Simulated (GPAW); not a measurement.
# HfSi2As4 monolayer: simulated STM images

What would a tunnelling microscope show on HfSi2As4 monolayer?

Method: GPAW, PAW setups; layer in a repeated cell with vacuum, relaxation of atoms and in-plane cell, in the first sound run; inputs show where later runs differ, in GPAW 26.7.0.

This is a report of a sequence of runs, with most program output left out.

### 1. The starting structure

The cell holds 7 atoms: 4 As, 2 Si and 1 Hf. Its edges and angles: a = 3.630 Å, b = 3.630 Å, c = 23.529 Å, α = 90.0°, β = 90.0°, γ = 120.0°. Vacuum lies along c.

### 2. Relaxation

The atoms are relaxed first, since the surface dipole, and with it the work function, follows the positions of the outer layers.

run.py

```python
import json
import numpy as np
from ase import Atoms
from ase.filters import FrechetCellFilter
from ase.optimize import BFGS
from gpaw import GPAW, PW

slab = Atoms(
    ['As', 'Si', 'As', 'Hf', 'As', 'Si', 'As'],
    positions=[
        [0.00000, 0.00000, 7.00000],
        [-0.00000, 2.09578, 7.76197],
        [-0.00000, 2.09578, 9.99197],
        [0.00000, 0.00000, 11.76474],
        [-0.00000, 2.09578, 13.53752],
        [-0.00000, 2.09578, 15.76752],
        [0.00000, 0.00000, 16.52949]],
    cell=[[3.63, 0.0, 0.0], [-1.815, 3.14367, 0.0], [0.0, 0.0, 23.5295]],
    pbc=[True, True, True])

slab.calc = GPAW(mode=PW(600), xc='PBE', kpts={'size': (9, 9, 1), 'gamma': True},
                 occupations={'name': 'fermi-dirac', 'width': 0.05}, nbands='200%',
                 convergence={'density': 1e-05}, maxiter=200,
                 symmetry={'tolerance': 1e-3}, txt='slab.txt')
result = {}
# The in-plane cell is free; stress needs a cell that repeats along all three vectors
path = []
opt = BFGS(FrechetCellFilter(slab, mask=[1, 1, 0, 0, 0, 1]), maxstep=0.2)
opt.attach(lambda: path.append((slab.get_potential_energy(), slab.positions.tolist(), slab.get_forces().tolist())))
result['relaxed'] = bool(opt.run(fmax=0.02, steps=45))
result['path'] = path
result['cell'] = slab.cell.tolist()
print('in-plane lattice', slab.cell.cellpar().round(4)[[0, 1, 5]])
energy = slab.get_potential_energy()
fermi = slab.calc.get_fermi_level()
v = slab.calc.get_electrostatic_potential().mean((0, 1)) - fermi
n = slab.calc.get_pseudo_density().mean((0, 1))
L = slab.cell[2, 2]
z = np.arange(len(v)) * L / len(v)
low, high = slab.positions[:, 2].min(), slab.positions[:, 2].max()
below, above = np.interp([low - 4.8, high + 4.8], z, v)
slopes = [np.interp(x, z, np.gradient(v, z)) for x in (low - 4.8, high + 4.8)]
eps = np.array([[slab.calc.get_eigenvalues(k, s) for k in range(len(slab.calc.get_ibz_k_points()))]
                for s in range(slab.calc.get_number_of_spins())]) - fermi
top, bottom = eps[eps < 0].max(), eps[eps > 0].min()
dipole = slab.get_dipole_moment()[2]
print(f'energy {energy:.4f} eV, Fermi level {fermi:.4f} eV, dipole {dipole:.5f} e A')
print(f'potential 4.8 A off the faces, from the Fermi level: lower {below:.4f} eV, upper {above:.4f} eV')
print(f'slope of the potential there: lower {slopes[0]:.5f}, upper {slopes[1]:.5f} eV/A')
print(f'nearest levels on the mesh: {top:.4f} and {bottom:.4f} eV')
print('magnetic moment', round(slab.get_magnetic_moment(), 3))
result.update(energy=energy, fermi=fermi, dipole=dipole, below=below, above=above, slopes=slopes, edges=[top, bottom],
              z=z.tolist(), v=v.tolist(), n=n.tolist(), positions=slab.positions.tolist(),
              forces=slab.get_forces(apply_constraint=False).tolist(), moments=slab.get_magnetic_moments().tolist())
json.dump(result, open('result.json', 'w'))
```

Started as:

```sh
> OMP_NUM_THREADS=1 OPENBLAS_NUM_THREADS=1 python run.py
```

Elapsed: 36 min, on 1 thread of Intel Xeon Platinum 8175M at 2.50GHz (Skylake/Cascade Lake), shared host; peak memory 0.71 GiB.

This step gave:

```yaml
dipole_along_the_normal: -4.85e-4 e·Å
levels_nearest_the_fermi_level_on_the_mesh: -0.1446, 0.03746 eV from the Fermi level
```

Table of electrostatic potential energy of an electron (without an applied field's), less the Fermi level, planar mean by z:

z (Å), electrostatic potential energy of an electron (without an applied field's), less the Fermi level, planar mean (eV) and a bar from the least value:
```
      0.0        5.0 ##############################
      0.5        5.0 ##############################
      1.0        5.0 ##############################
      1.5        5.0 ##############################
      2.0        5.0 ##############################
      2.5        5.0 ##############################
      3.0        5.0 ##############################
      3.5        5.0 ##############################
      4.0        5.0 ##############################
      4.5        4.9 ##############################
      5.0        4.7 ##############################
      5.5        3.8 ############################
      6.0        0.4 #######################
      6.5       -9.2 #######
      7.0      -12.2 ###
      7.5       -9.6 #######
      8.0       -8.9 ########
      8.5       -1.0 ####################
      9.0        2.3 ##########################
      9.5       -0.2 ######################
     10.0       -9.4 #######
     10.5       -8.6 ########
     11.0       -5.2 ##############
     11.5      -13.3 #
     12.0      -13.8 
     12.5       -5.5 #############
     13.0       -8.1 #########
     13.5       -9.9 ######
     14.0       -0.6 #####################
     14.5        2.3 ##########################
     15.0       -0.7 #####################
     15.5       -8.5 ########
     16.0       -9.7 #######
     16.5      -11.9 ###
     17.0       -9.9 ######
     17.5        0.0 ######################
     18.0        3.7 ############################
     18.5        4.7 #############################
     19.0        4.9 ##############################
     19.5        5.0 ##############################
     20.0        5.0 ##############################
     20.5        5.0 ##############################
     21.0        5.0 ##############################
     21.5        5.0 ##############################
     22.0        5.0 ##############################
     22.5        5.0 ##############################
     23.0        5.0 ##############################
```

The pseudo valence density, planar mean oscillates, so the rows of the table below give means over windows of 1 Å about each position, cut where the curve ends. Its maxima inside the range that stand out by 2 % of the span (Å: e/Å³): 6.3: 0.238, 7.3: 0.366, 9.8: 0.235, 11.7: 0.821, 13.8: 0.235, 16.2: 0.366, 17.3: 0.238. Its minima: 6.8: 0.181, 8.9: 0.120, 10.1: 0.163, 13.4: 0.163, 14.6: 0.120, 16.7: 0.181.

Table of pseudo valence density, planar mean by z; means over each step:

| z (Å) | pseudo valence density, planar mean (e/Å³) |
| --- | --- |
| 3 | 6.6e-5 |
| 4 | 0.00108 |
| 5 | 0.0178 |
| 6 | 0.156 |
| 7 | 0.273 |
| 8 | 0.205 |
| 9 | 0.139 |
| 10 | 0.208 |
| 11 | 0.402 |
| 12 | 0.635 |
| 13 | 0.272 |
| 14 | 0.183 |
| 15 | 0.144 |
| 16 | 0.288 |
| 17 | 0.215 |
| 18 | 0.0690 |
| 19 | 0.00476 |
| 20 | 2.9e-4 |
| 21 | 1.8e-5 |

The relaxation lowered the energy of the cell by 1.89 eV (energies extrapolated to zero smearing; the optimiser's log prints free energies). The largest force left on a free atom is 0.011 eV/Å.

### 3. Plane waves, PBE

The work function is the vacuum plateau of the electrostatic potential less the Fermi level; a dipole layer lets the two faces have plateaus of their own.

This step: GPAW, PAW setups; slab in vacuum (GPAW 26.7.0).

The cell differs from the one that the last finished run ended in (c 23.529 → 23.997 Å).

run.py

```python
import json
import numpy as np
from ase import Atoms
from ase.dft.stm import STM
from gpaw import GPAW, PW

slab = Atoms(
    ['As', 'Si', 'As', 'Hf', 'As', 'Si', 'As'],
    positions=[
        [-0.00000, 0.00000, 7.00000],
        [0.00000, 2.18877, 8.06924],
        [0.00000, 2.18877, 10.43153],
        [0.00000, 0.00000, 11.99856],
        [0.00000, 2.18877, 13.56561],
        [0.00000, 2.18877, 15.92790],
        [-0.00000, 0.00000, 16.99714]],
    cell=[[3.79107, -0.0, 0.0], [-1.89553, 3.28316, 0.0], [0.0, 0.0, 23.9971]],
    pbc=[True, True, False])

slab.calc = GPAW(mode=PW(400), xc='PBE', kpts={'size': (9, 9, 1), 'gamma': True},
                 occupations={'name': 'fermi-dirac', 'width': 0.05}, nbands='200%',
                 convergence={'density': 1e-05}, maxiter=200,
                 poissonsolver={'dipolelayer': 'xy'},
                 symmetry={'tolerance': 1e-3}, txt='slab.txt')
result = {}
energy = slab.get_potential_energy()
fermi = slab.calc.get_fermi_level()
v = slab.calc.get_electrostatic_potential().mean((0, 1)) - fermi
n = slab.calc.get_pseudo_density().mean((0, 1))
L = slab.cell[2, 2]
z = np.arange(len(v)) * L / len(v)
low, high = slab.positions[:, 2].min(), slab.positions[:, 2].max()
below, above = np.interp([low - 4.8, high + 4.8], z, v)
slopes = [np.interp(x, z, np.gradient(v, z)) for x in (low - 4.8, high + 4.8)]
eps = np.array([[slab.calc.get_eigenvalues(k, s) for k in range(len(slab.calc.get_ibz_k_points()))]
                for s in range(slab.calc.get_number_of_spins())]) - fermi
top, bottom = eps[eps < 0].max(), eps[eps > 0].min()
dipole = slab.get_dipole_moment()[2]
print(f'energy {energy:.4f} eV, Fermi level {fermi:.4f} eV, dipole {dipole:.5f} e A')
print(f'potential 4.8 A off the faces, from the Fermi level: lower {below:.4f} eV, upper {above:.4f} eV')
print(f'slope of the potential there: lower {slopes[0]:.5f}, upper {slopes[1]:.5f} eV/A')
print(f'nearest levels on the mesh: {top:.4f} and {bottom:.4f} eV')
print('magnetic moment', round(slab.get_magnetic_moment(), 3))
result.update(energy=energy, fermi=fermi, dipole=dipole, below=below, above=above, slopes=slopes, edges=[top, bottom],
              z=z.tolist(), v=v.tolist(), n=n.tolist(), positions=slab.positions.tolist(),
              forces=slab.get_forces(apply_constraint=False).tolist(), moments=slab.get_magnetic_moments().tolist())

# Images need the states of the whole zone, up to time reversal
slab.calc = slab.calc.fixed_density(symmetry={'point_group': False}, txt='states.txt', nbands='260%',
                                    convergence={'bands': 'CBM+0.8'})
stm = STM(slab)
result['stm'] = []
for bias in [-0.5, 0.5]:
    height = high + 4.0
    current = stm.get_averaged_current(bias, height)
    x, y, h = stm.scan(bias, current)
    i, f = divmod(height / L * stm.ldos.shape[2], 1)
    I = abs((1 - f) * stm.ldos[:, :, int(i)] + f * stm.ldos[:, :, int(i) + 1])
    print(f'bias {bias} V: mean current at 4.0 A {current:.4e}, corrugation {np.ptp(h):.4f} A')
    result['stm'].append(dict(bias=bias, current=current, h=(h - high).tolist(), I=I.tolist()))
json.dump(result, open('result.json', 'w'))
```

Wall time 4.4 min (1 thread); peak memory 0.55 GiB.

This step gave:

| Item | Value |
| --- | --- |
| dipole along the normal | 5.37e-4 e·Å |
| levels nearest the Fermi level on the mesh | -0.1447, 0.03751 eV from the Fermi level |
| upper work function | 5.013 eV |
| lower work function | 5.024 eV |
| corrugation -0.5 | 0.3827 Å |
| corrugation 0.5 | 0.6790 Å |

The electrostatic potential energy of an electron (without an applied field's), less the Fermi level, planar mean oscillates, so the rows of the table below give means over windows of 1.82 Å about each position, cut where the curve ends. Its maxima inside the range that stand out by 2 % of the span (Å: eV): 7.6: -9.28, 9.3: 2.29, 11.1: -4.85, 12.9: -4.85, 14.7: 2.29, 16.4: -9.29. Its minima: 7.1: -13.4, 8.0: -10.5, 10.5: -11.3, 12.0: -16.0, 13.5: -11.3, 16.0: -10.5, 16.9: -13.4.

The electrostatic potential energy of an electron (without an applied field's), less the Fermi level, planar mean by z; means over each step:

z (Å), electrostatic potential energy of an electron (without an applied field's), less the Fermi level, planar mean (eV) and a bar from the least value:
```
     0.91        5.0 ##############################
     2.73        5.0 ##############################
     4.55        4.9 ##############################
     6.37       -3.4 #############
     8.19       -6.4 #######
    10.01       -4.3 ###########
    11.83      -10.0 
    13.65       -5.6 #########
    15.47       -4.2 ############
    17.29       -6.1 ########
    19.11        4.7 #############################
    20.93        5.0 ##############################
    22.75        5.0 ##############################
```

The pseudo valence density, planar mean oscillates, so the rows of the table below give means over windows of 1 Å about each position, cut where the curve ends. Its maxima inside the range that stand out by 2 % of the span (Å: e/Å³): 6.6: 0.238, 7.5: 0.367, 10.1: 0.230, 12.0: 0.843, 13.9: 0.230, 16.5: 0.367, 17.4: 0.238. Its minima: 6.9: 0.183, 9.2: 0.121, 10.5: 0.175, 13.5: 0.175, 14.8: 0.121, 17.1: 0.183.

The pseudo valence density, planar mean by z; means over each step:

z (Å), pseudo valence density, planar mean (e/Å³) and a bar:
```
        3      0.000 
        4      0.001 
        5      0.010 
        6      0.112 #####
        7      0.244 ###########
        8      0.250 ###########
        9      0.136 ######
       10      0.193 #########
       11      0.328 ###############
       12      0.666 ##############################
       13      0.328 ###############
       14      0.193 #########
       15      0.136 ######
       16      0.251 ###########
       17      0.244 ###########
       18      0.112 #####
       19      0.009 
       20      0.001 
       21      0.000
```

Tip height over the top atom over a1 and a2. Sample bias -0.5 V, constant current at the mean current 4.0 Å over the top atom.

Values in Å, 12 rows by 16 columns, each cell a mean:
```
4.16 4.13 4.12 4.09 4.04 3.99 3.95 3.94 3.94 3.96 4.00 4.06 4.11 4.12 4.14 4.16
4.13 4.12 4.09 4.04 3.99 3.95 3.93 3.92 3.94 3.96 4.01 4.07 4.11 4.13 4.14 4.15
4.08 4.06 4.01 3.97 3.93 3.91 3.89 3.91 3.93 3.97 4.01 4.06 4.08 4.09 4.10 4.10
4.02 3.99 3.96 3.93 3.90 3.88 3.88 3.90 3.93 3.96 4.00 4.02 4.04 4.05 4.05 4.04
3.96 3.95 3.93 3.91 3.90 3.89 3.90 3.92 3.94 3.96 3.97 3.97 3.98 3.98 3.98 3.97
3.94 3.94 3.93 3.92 3.92 3.92 3.93 3.93 3.93 3.93 3.92 3.92 3.93 3.92 3.92 3.93
3.96 3.97 3.97 3.97 3.97 3.97 3.96 3.95 3.91 3.89 3.87 3.86 3.86 3.88 3.90 3.92
4.00 4.02 4.03 4.03 4.02 4.01 3.98 3.95 3.91 3.87 3.83 3.82 3.85 3.89 3.93 3.97
4.07 4.10 4.10 4.10 4.07 4.03 4.00 3.96 3.91 3.87 3.84 3.86 3.91 3.95 3.99 4.03
4.12 4.12 4.13 4.12 4.09 4.05 4.00 3.96 3.91 3.88 3.88 3.92 3.96 4.01 4.05 4.09
4.15 4.15 4.15 4.13 4.09 4.04 4.00 3.95 3.91 3.91 3.94 3.98 4.02 4.07 4.12 4.15
4.17 4.16 4.15 4.12 4.08 4.03 3.99 3.95 3.93 3.94 3.98 4.02 4.07 4.11 4.14 4.16
```
Columns: a1 from 0 to 0.944; rows upwards: a2 from 0 to 0.944.

Local density of states summed over the bias window over a1 and a2. Sample bias -0.5 V, constant height 4.0 Å over the top atom.

Values in units of 1e-8 arbitrary, 12 rows by 16 columns, each cell a mean:
```
4.3 4.1 4.1 3.8 3.3 2.9 2.7 2.6 2.6 2.7 3.0 3.5 3.9 4.1 4.2 4.4
4.2 4.0 3.8 3.3 2.9 2.6 2.5 2.4 2.5 2.7 3.1 3.6 4.0 4.1 4.3 4.4
3.7 3.5 3.1 2.8 2.6 2.4 2.4 2.4 2.6 2.8 3.1 3.4 3.7 3.8 3.8 3.8
3.2 3.0 2.7 2.5 2.4 2.4 2.4 2.4 2.5 2.7 3.0 3.2 3.3 3.3 3.3 3.3
2.8 2.6 2.5 2.4 2.4 2.4 2.4 2.4 2.6 2.7 2.8 2.8 2.9 2.9 2.8 2.8
2.6 2.6 2.5 2.5 2.5 2.5 2.5 2.6 2.6 2.5 2.5 2.4 2.4 2.4 2.5 2.5
2.7 2.8 2.8 2.8 2.8 2.8 2.8 2.7 2.4 2.3 2.3 2.2 2.3 2.3 2.3 2.5
3.0 3.1 3.2 3.2 3.2 3.1 2.9 2.6 2.4 2.3 2.2 2.2 2.3 2.3 2.5 2.8
3.6 3.8 3.9 3.8 3.6 3.3 3.0 2.7 2.3 2.2 2.3 2.3 2.4 2.7 3.0 3.2
4.0 4.1 4.1 4.0 3.7 3.3 3.1 2.7 2.3 2.3 2.3 2.4 2.7 3.1 3.4 3.7
4.3 4.3 4.4 4.2 3.7 3.3 3.0 2.7 2.4 2.4 2.6 2.8 3.2 3.5 4.0 4.4
4.4 4.4 4.3 4.0 3.6 3.2 2.9 2.7 2.6 2.6 2.9 3.2 3.5 3.9 4.3 4.4
```
Columns: a1 from 0 to 0.944; rows upwards: a2 from 0 to 0.944.

Tip height over the top atom over a1 and a2. Sample bias 0.5 V, constant current at the mean current 4.0 Å over the top atom.

Ten even steps from '0' (3.52 Å) to '9' (4.20 Å):
```
013467888888764310
234678899988764321
346788999988764333
567899999998765444
678899999988765555
788999999988766566
789999999987766667
889999999887776777
889999998887777778
888898888877777778
788888877777777777
777777777777777777
666666667777777766
544455666777776665
333345567777776554
212345667777766543
001345677887765431
002356778887765320
```
Columns: a1 from 0 to 0.944; rows upwards: a2 from 0 to 0.944.

Local density of states summed over the bias window over a1 and a2. Sample bias 0.5 V, constant height 4.0 Å over the top atom.

Ten even steps from '_' (0.44 × 1e-7 arbitrary) to '@' (2.81 × 1e-7 arbitrary):
```
____..::==++**########**++==::..____
__..::==++**##%%%%%%##**++==::..____
..::==++####%%@@@@%%####++==::......
::==++##%%%%@@@@@@%%%%##++==::::..::
==++**##%%@@@@@@@@%%##**++==--::::--
++**##%%@@@@@@@@@@%%##**++==------==
**##%%@@@@@@@@@@@@%%##**++========++
**##%%@@@@@@@@@@%%##****++++++++++**
####%%%%%%%%%%%%####****++++++++****
**######%%######******++++++++++****
******####**********++++++++++++****
++++++++++++++++++++++++++++++++++++
================++++++++++++++++====
::::::::::----==++++++++++++++==----
........::::--==++++++++++++==--::::
______....::--==++******++==--::....
______..::--==++********++==--::..__
______..::==++****##****++==::..____
```
Columns: a1 from 0 to 0.944; rows upwards: a2 from 0 to 0.944.

The potential is flat to 1.8e-4 eV/Å where it is read, so the vacuum is wide enough.

### 4. A changed run

One more run, with changed settings.

Changes to run.py since step 3:

```diff
@@ -3,4 +3,4 @@
 from ase import Atoms
-from ase.dft.stm import STM
 from gpaw import GPAW, PW
+from gpaw.external import ConstantElectricField
 
@@ -21,4 +21,5 @@
                  occupations={'name': 'fermi-dirac', 'width': 0.05}, nbands='200%',
-                 convergence={'density': 1e-05}, maxiter=200,
+                 convergence={'density': 1e-05}, maxiter=75,
                  poissonsolver={'dipolelayer': 'xy'},
+                 external=ConstantElectricField(3.0, [0, 0, 1]),
                  symmetry={'tolerance': 1e-3}, txt='slab.txt')
@@ -46,16 +47,2 @@
               forces=slab.get_forces(apply_constraint=False).tolist(), moments=slab.get_magnetic_moments().tolist())
-
-# Images need the states of the whole zone, up to time reversal
-slab.calc = slab.calc.fixed_density(symmetry={'point_group': False}, txt='states.txt', nbands='260%',
-                                    convergence={'bands': 'CBM+0.8'})
-stm = STM(slab)
-result['stm'] = []
-for bias in [-0.5, 0.5]:
-    height = high + 4.0
-    current = stm.get_averaged_current(bias, height)
-    x, y, h = stm.scan(bias, current)
-    i, f = divmod(height / L * stm.ldos.shape[2], 1)
-    I = abs((1 - f) * stm.ldos[:, :, int(i)] + f * stm.ldos[:, :, int(i) + 1])
-    print(f'bias {bias} V: mean current at 4.0 A {current:.4e}, corrugation {np.ptp(h):.4f} A')
-    result['stm'].append(dict(bias=bias, current=current, h=(h - high).tolist(), I=I.tolist()))
 json.dump(result, open('result.json', 'w'))
```

Run time: 6.6 min. Hardware: 1 thread; peak memory 0.45 GiB.

The run finished. A setting was moved off its sound value on purpose, so it serves as a test and not as the result.

The fault put into the input: a field far too strong (field = 3.0).

The two runs compared:

| quantity | this run | sound run | difference |
| --- | --- | --- | --- |
| dipole along the normal (e·Å) | 3.1659 | 5.370e-4 | 3.17 |

One result that differs is the dipole along the normal, 3.17 e·Å against 5.4e-4 e·Å.

### 5. What came out

| Quantity | Value |
| --- | --- |
| work function, upper and lower face | 5.013 and 5.024 eV |
| dipole along the normal | 5.4e-4 e Å, near the numerical noise |
| corrugation at -0.5 V | 0.383 Å |
| corrugation at 0.5 V | 0.679 Å |

The corrugation at constant current is largest at 0.5 V, where the tip height varies by 0.68 Å over the cell. Negative sample bias images filled states, positive bias empty ones. The images are of Tersoff-Hamann type: an s-wave tip, no tip-sample forces, heights closer than in a microscope. The starting lattice was a guess from atomic radii; the relaxation moved it by 4 %. The small printed dipole stands for a step of -7.8 meV from the lower to the upper face, and the probes find -11 meV; values this small are near the numerical noise of both. The layer's cell and atoms come from the relaxation; spin-orbit coupling and temperature are left out.

[Logs are printed without paths, hosts, clocks, repeated set-up lines and the standing remarks that a program may print on its own settings, such as how far it seeks lower states.]

[Hosts, paths, dates, database ids (printed as entryN), source tags and the programs' standing remarks are cut or masked in the printed files.]
